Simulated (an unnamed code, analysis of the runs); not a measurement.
# Scatterers in a linear Ti chain, part 6 of 7

Aim: how strongly do single defects scatter electrons in this chain?

unnamed code; DFT PBEsol, plane waves, PAW; relaxation of a chain's period (the session's first sound run).

So far. Step 9 (Relaxing the junction, 12 atoms, cutoff 500 eV, PAW set …): The largest force component on a free atom ends at 0.004 eV/Å, under the limit of 0.03. The first Tc ends nearest to Ti at 1.82 Å and Ti at 2.91 Å; its sphere holds -0.27 μB. 1 atom of the wire itself, hydrogen apart, moved by over 0.45 Å, up to 0.61 Å.

### 10. Transmission, 12 atoms, cutoff 500 eV, PAW set dft+soft 2

This step: DFT PBEsol, plane waves, PAW; transmission of a junction in a chain (unnamed code).

The transmission is computed for this geometry in the same way.

Input file input.yaml:

```yaml
crystal:
  lattice:
    - [7.5, 0.0, 0.0]
    - [0.0, 7.5, 0.0]
    - [0.0, 0.0, 30.5560591218]
  atoms:
    - { symbol: Ti, position: [0.5, 0.5, 0.0], spin: 1.91 }
    - { symbol: Ti, position: [0.5, 0.5, 0.084609676], spin: 1.91 }
    - { symbol: Ti, position: [0.5, 0.5, 0.169219352], spin: 1.91 }
    - { symbol: Ti, position: [0.5, 0.5, 0.253829028], spin: 1.91 }
    - { symbol: Ti, position: [0.5, 0.5, 0.358340817] }
    - { symbol: Tc, position: [0.5, 0.5, 0.41779751], spin: -0.27 }
    - { symbol: Ti, position: [0.5, 0.5, 0.5131534222], spin: 0.07 }
    - { symbol: Tc, position: [0.5, 0.5, 0.5730962836], spin: -0.27 }
    - { symbol: Ti, position: [0.5, 0.5, 0.661561296], spin: 1.91 }
    - { symbol: Ti, position: [0.5, 0.5, 0.746170972], spin: 1.91 }
    - { symbol: Ti, position: [0.5, 0.5, 0.830780648], spin: 1.91 }
    - { symbol: Ti, position: [0.5, 0.5, 0.915390324], spin: 1.91 }
magnetization:
  spin_polarized: true
kpoints:
  mp_grid: { grid: [1, 1, 4] }
scf:
  occupations: { method: fermi_dirac, width: 0.05 }
hamiltonian:
  xc: pbesol
output:
  transmission:
    e_range: [-2, 2]
    de: 0.035
    kmesh: [1, 1]
    reduced_basis: true
    leads: [[11, 0]]
  dos: { projected: true, e_range: [-4, 3] }
  write_potential: true
  write_density: true
  volumetric_format: npy
```

Launch:

```
> dft run input.yaml --threads 4 --pin off --max-ram 8192MiB --backend cpu --events-out ev --progress --plain --runs-dir out
```

Numbers of over 12 decimals in the logs are rounded to 6 here.

The program printed:

```text
[...]
Crystal: 12 atoms, lattice volume = 1718.778 Å³
Basis set: ecut = 500 eV, 43743 PW (Γ)
Bands: 100, of which v1, the nominal top of the filled ones, is band 75 counted from 1 (74 counted from 0)
Symmetry: 8 space group operations
[...]
k-points: 3 of 4 (time reversal used)
[...]
Starting moments: Σ|m| = 15.89 μB on 11 of 12 sites
[...]
SCF iter   1: F=—  HF=-35366.487736 eV  |F-HF|=—  |Δ(HF+E_count)|=         —  Δρ=2.23e-2 (↑2.23e-2 ↓1.74e-2)  dr2=9.68e1  dr2_m=6.08e-1  M=19.400 μB ∫|m|=19.783 μB  β_m=0.30  ethr=3.10e-3  ⟨swp⟩=7.5  Hψ=2290  notcnv=0
[...]
SCF iter  27: F=-35369.536988 eV  HF=-35369.536988 eV  |F-HF|=5.91e-9  |Δ(HF+E_count)|=   2.99e-7  Δρ=2.77e-7 (↑2.77e-7 ↓2.08e-7)  dr2=7.02e-9  dr2_m=4.70e-10  M=23.580 μB ∫|m|=24.931 μB  ethr=2.64e-11  ⟨swp⟩=20.8  Hψ=2802  notcnv=0
SCF 1 converged in 27 iterations: F = -35369.536988 eV  dr2 = 7.02e-9
[...]
transmission: 84 of 504 steps passed
transmission: 126 of 504 steps passed
[...]
transmission: 504 of 504 steps passed
Symmetry: 4 space group operations
[...]
SCF iter   3: F=—  HF=-35369.535561 eV  |F-HF|=—  |Δ(HF+E_count)|=   1.30e-1  Δρ=1.62e-3 (↑1.62e-3 ↓1.56e-4)  dr2=4.47e-1  dr2_m=1.00e-2  M=23.612 μB ∫|m|=25.055 μB  ethr=1.34e-6  ⟨swp⟩=1.0  Hψ=2275  notcnv=0
[...]
SCF converged after 27 iterations
Magnetization: 23.5798 μB (86.7899 up, 63.2101 down)
Absolute magnetization: 24.9353 μB (∫|ρ↑−ρ↓|, with the PAW one-centre terms)
[...]
Per-site moments (μB) at R_I (Å): [(1.904872, 1.066452), (1.914051, 1.066452), (1.889393, 1.066452), (1.875883, 1.066452), (-0.048900, 0.749414), (0.266058, 0.749414), (0.051610, 0.755542), (-0.259045, 0.755542), (1.747658, 1.066452), (1.893231, 1.066452), (1.911820, 1.066452), (1.905802, 1.066452)]
Free energy (F): -35369.536988 eV
[...]
Internal energy: -35369.352908 eV  (E = F + TS)
E sigma→0 (E₀):  -35369.444948 eV
Entropy (-TS):   -0.184080 eV (-15.340 meV/atom)
Fermi energy:    -1.418844 eV
[...]
--- Band table (eV; the first three rows and the last of 6) ---
  k-point 0 ↑: bands = [... 71 lower, -2.0779, -1.9738, -1.8662, -1.8203, -1.8065, -1.8003, -1.7638, -1.7307, ... 21 higher]
  k-point 1 ↑: bands = [... 71 lower, -1.9738, -1.8843, -1.8650, -1.8206, -1.8200, -1.7835, -1.7630, -1.7278, ... 21 higher]
  k-point 2 ↑: bands = [... 71 lower, -1.9738, -1.8636, -1.8266, -1.8208, -1.7723, -1.7623, -1.7426, -1.7250, ... 21 higher]
  k-point 2 ↓: bands = [... 71 lower, -0.6679, -0.6679, -0.5666, -0.3442, -0.3442, -0.3309, -0.1171, -0.0629, ... 21 higher]
--- Transmission ---
  basis      : 593 plane waves across, 42 finite elements along
  points     : 1, standing for a mesh of 1 x 1
[...]
filled         : 10.5 meV under the level at which it is neutral
    channels       : 6.000000e0 up, 1.000000e0 down
[...]
junction   : crystal 0 to crystal 0, -0.59 to 27.38 Å
    transmission   : 8.008803e-1 up, 6.326532e-1 down
[...]
conductance    : 9.8539e13 S/m² at 300 K (9.8503e13 on every other energy)
[...]
resistance     : 5.5299e-3 Ω µm² beyond half of each lead's own
```

It took 1.7 min on 4 threads of AMD EPYC 9R45, shared host; peak memory 4.8 GiB.

Numbers from this step:

* energy at zero smearing: -35369.4449 eV
* total moment: 23.58 μB
* absolute moment: 24.94 μB
* transmission at the energy nearest the Fermi level, spin up: 0.8009
* transmission at the energy nearest the Fermi level, spin down: 0.6327
* step of the lead's Hamiltonian: 27.2 meV
* conductance of the junction: 0.7154 G₀

Transmission against energy, zero at the Fermi level:

| energy (eV) | spin up | spin down |
| --- | --- | --- |
| -2.000 | 0.570 | 0 |
| -1.790 | 0.354 | 0.151 |
| -1.685 | 0.387 | 0.975 |
| -1.615 | 0.366 | 0.672 |
| -1.405 | 0.0563 | 0.289 |
| -1.195 | 0.671 | 0.763 |
| -1.055 | 0.993 | 0.819 |
| -0.985 | 0.955 | 0.810 |
| -0.810 | 0.865 | 0.799 |
| -0.600 | 0.833 | 0.885 |
| -0.390 | 1.59 | 0.994 |
| -0.215 | 0.985 | 0.894 |
| -0.005 | 0.801 | 0.633 |
| 0.205 | 0.786 | 0.459 |
| 0.415 | 0.715 | 0.389 |
| 0.590 | 0.605 | 0.375 |
| 0.800 | 0.474 | 0.372 |
| 1.010 | 0.462 | 0.371 |
| 1.045 | 0.580 | 0.371 |
| 1.185 | 0.407 | 0.374 |
| 1.395 | 0.183 | 0.388 |
| 1.605 | 0.0803 | 0.386 |
| 1.815 | 0.0368 | 0.383 |

Table of open channels of the lead by energy, zero at the Fermi level:

| energy (eV) | spin up | spin down |
| --- | --- | --- |
| -2.000 | 1 | 0 |
| -1.790 | 1 | 1 |
| -1.615 | 3 | 1 |
| -1.405 | 3 | 1 |
| -1.195 | 4 | 1 |
| -0.985 | 4 | 1 |
| -0.810 | 4 | 1 |
| -0.600 | 4 | 1 |
| -0.390 | 5 | 1 |
| -0.215 | 6 | 1 |
| -0.005 | 6 | 1 |
| 0.205 | 6 | 1 |
| 0.415 | 6 | 4 |
| 0.590 | 5 | 4 |
| 0.800 | 4 | 4 |
| 1.010 | 2 | 4 |
| 1.185 | 1 | 4 |
| 1.395 | 1 | 6 |
| 1.605 | 1 | 6 |
| 1.815 | 1 | 6 |

Projected DOS an atom over height of the atomic layer and energy from the Fermi level. Layers: Ti Ti Ti Ti Ti Tc Ti Tc Ti Ti Ti Ti (hydrogen named only where alone); broadened by a Gaussian of 0.15 eV, since few k-points sample the long cell.

Values in states/eV, 22 rows by 12 columns, each cell a mean:
```
2.22 2.96 1.99 3.44 0.25 0.15 0.40 0.16 3.37 2.01 2.75 2.37
1.53 1.63 0.95 1.84 0.21 0.11 0.27 0.15 2.08 0.79 1.90 1.25
1.43 0.68 1.57 1.53 0.11 0.07 0.18 0.08 1.80 1.35 0.81 1.41
2.11 2.43 3.86 2.34 0.27 0.18 0.28 0.28 2.40 3.85 2.49 2.22
3.67 3.80 4.50 3.71 0.41 0.38 0.42 0.54 3.77 4.58 3.86 3.73
2.70 2.01 1.96 2.64 0.97 1.98 0.83 1.51 3.06 2.03 2.23 2.65
2.45 2.50 1.99 3.04 1.62 3.91 1.41 3.34 2.83 2.05 2.54 2.44
2.69 3.03 2.49 3.36 1.44 4.38 1.74 4.80 3.28 2.39 3.00 2.73
1.58 1.45 1.32 1.77 0.89 2.75 1.21 2.97 1.62 1.47 1.41 1.53
1.35 1.22 1.40 1.64 0.59 0.93 0.73 0.69 1.39 1.55 1.22 1.33
1.72 1.36 2.31 1.61 0.95 0.88 0.97 0.93 1.31 2.20 1.47 1.72
1.73 2.04 2.32 1.32 1.21 1.15 1.06 1.45 1.17 2.12 2.07 1.80
1.66 1.77 1.30 0.83 1.39 1.77 0.77 1.30 0.72 1.32 1.64 1.74
0.66 0.70 0.38 0.54 2.28 3.50 0.67 1.61 0.52 0.39 0.64 0.66
0.25 0.20 0.13 0.34 2.93 4.90 2.02 3.96 0.54 0.21 0.27 0.11
0.20 0.08 0.16 0.28 1.63 3.11 3.37 5.47 0.65 0.19 0.16 0.14
0.24 0.03 0.36 0.36 0.42 0.79 1.05 1.70 0.53 0.18 0.08 0.39
0.14 0.20 0.36 0.22 0.04 0.05 0.09 0.15 0.31 0.30 0.16 0.16
0.26 0.49 0.51 0.21 0.02 0.01 0.03 0.07 0.33 0.54 0.41 0.19
0.50 0.44 0.29 0.10 0.01 0.00 0.01 0.03 0.15 0.35 0.47 0.51
0.16 0.12 0.07 0.02 0.00 0.00 0.00 0.00 0.03 0.08 0.14 0.16
0.01 0.00 0.00 0.00 0.00 0.00 0.00 0.00 0.00 0.00 0.00 0.01
```
Columns: height of the atomic layer (Å) from 0 to 28.0 (not evenly spaced); rows upwards: energy from the Fermi level (eV) from -3.98 to 1.47.

Site moment by atom:

| atom | site moment (μB) |
| --- | --- |
| Ti1 | 1.90 |
| Ti2 | 1.91 |
| Ti3 | 1.89 |
| Ti4 | 1.88 |
| Ti5 | -0.05 |
| Tc6 | 0.27 |
| Ti7 | 0.05 |
| Tc8 | -0.26 |
| Ti9 | 1.75 |
| Ti10 | 1.89 |
| Ti11 | 1.91 |
| Ti12 | 1.91 |

The conductance is 0.715 G₀, with 6 spin-up and 1 spin-down channels open in the lead. The lead's Hamiltonian steps by 27.2 meV, which the program calls too much for a lead.

### 11. Conductance and thermopower from T(E), 12 atoms, PAW set dft+soft 2

This step: Landauer integrals over the computed T(E), interpolated linearly between its energies (analysis of the runs above).

This step gave:

```yaml
conductance_at_300_k_interpolated_from_t_e: 0.7155 G₀
thermopower_at_300_k: 5.850 μV/K
lorenz_number_over_l0: 1.006
spin_polarisation_of_the_transmission: 12.15 %
```

T(E) held rigid; rough near sharp steps of T(E). Conductance at 300 K against shift of the leads' level:

| shift of the leads' level (eV) | conductance at 300 K (G₀) |
| --- | --- |
| -1.65 | 0.568 |
| -1.55 | 0.294 |
| -1.45 | 0.172 |
| -1.40 | 0.203 |
| -1.30 | 0.402 |
| -1.20 | 0.687 |
| -1.10 | 0.872 |
| -1.05 | 0.892 |
| -0.95 | 0.869 |
| -0.85 | 0.840 |
| -0.75 | 0.834 |
| -0.65 | 0.848 |
| -0.60 | 0.860 |
| -0.50 | 0.898 |
| -0.40 | 1.07 |
| -0.30 | 0.969 |
| -0.20 | 0.893 |
| -0.15 | 0.836 |
| -0.05 | 0.746 |
| 0.05 | 0.689 |
| 0.15 | 0.644 |
| 0.20 | 0.625 |
| 0.30 | 0.590 |
| 0.40 | 0.557 |
| 0.50 | 0.522 |
| 0.60 | 0.487 |
| 0.65 | 0.469 |
| 0.75 | 0.438 |
| 0.85 | 0.414 |
| 0.95 | 0.409 |
| 1.05 | 0.446 |
| 1.10 | 0.441 |
| 1.20 | 0.382 |
| 1.30 | 0.325 |
| 1.40 | 0.285 |
| 1.45 | 0.270 |
| 1.55 | 0.245 |
| 1.65 | 0.226 |

T(E) held rigid; rough near sharp steps of T(E). The thermopower at 300 K by shift of the leads' level:

shift of the leads' level (eV), thermopower at 300 K (μV/K) and a bar from the least value:
```
    -1.65       15.6 #################
    -1.55       60.6 ##############################
    -1.40      -39.8 ##
    -1.30      -47.4 
    -1.20      -27.9 #####
    -1.10       -7.3 ###########
    -0.95        2.8 ##############
    -0.85        1.6 ##############
    -0.75       -0.4 #############
    -0.65       -1.9 #############
    -0.50       -6.2 ###########
    -0.40       -9.5 ###########
    -0.30       11.3 ################
    -0.15       10.0 ################
    -0.05        6.6 ###############
     0.05        5.4 ###############
     0.15        4.6 ##############
     0.30        4.2 ##############
     0.40        4.5 ##############
     0.50        4.9 ###############
     0.65        5.3 ###############
     0.75        4.8 ##############
     0.85        3.0 ##############
     0.95       -2.8 ############
     1.10        5.8 ###############
     1.20       11.8 ################
     1.30       10.8 ################
     1.40        8.6 ################
     1.55        6.7 ###############
     1.65        5.2 ###############
```

The two levels move by half the bias each and T(E) is held rigid. Current from the zero-bias T(E) against bias:

| bias (V) | current from the zero-bias T(E) (μA) |
| --- | --- |
| 0.000 | 0 |
| 0.100 | 5.55 |
| 0.200 | 11.1 |
| 0.300 | 16.8 |
| 0.400 | 22.6 |
| 0.500 | 28.5 |
| 0.600 | 34.5 |
| 0.700 | 40.7 |
| 0.800 | 47.1 |
| 0.900 | 53.1 |
| 1.000 | 58.8 |
| 1.100 | 64.2 |
| 1.200 | 69.5 |
| 1.300 | 74.6 |
| 1.400 | 79.7 |
| 1.500 | 84.6 |
| 1.600 | 89.5 |
| 1.700 | 94.4 |
| 1.800 | 99.3 |
| 1.900 | 104 |
| 2.000 | 109 |

The thermopower is 5.85 μV/K. The Lorenz ratio is 1.01, where the Wiedemann-Franz law gives 1. Moving the level by up to 0.1 eV either way gives 4.9 to 8.3 μV/K.

(Continued in part 7 of 7.)

[Logs are printed without paths, hosts, clocks, repeated set-up lines and the standing remarks that a program may print on its own settings, such as how far it seeks lower states.]

[Hosts, paths, dates, database ids (printed as entryN), source tags and the programs' standing remarks are cut or masked in the printed files.]
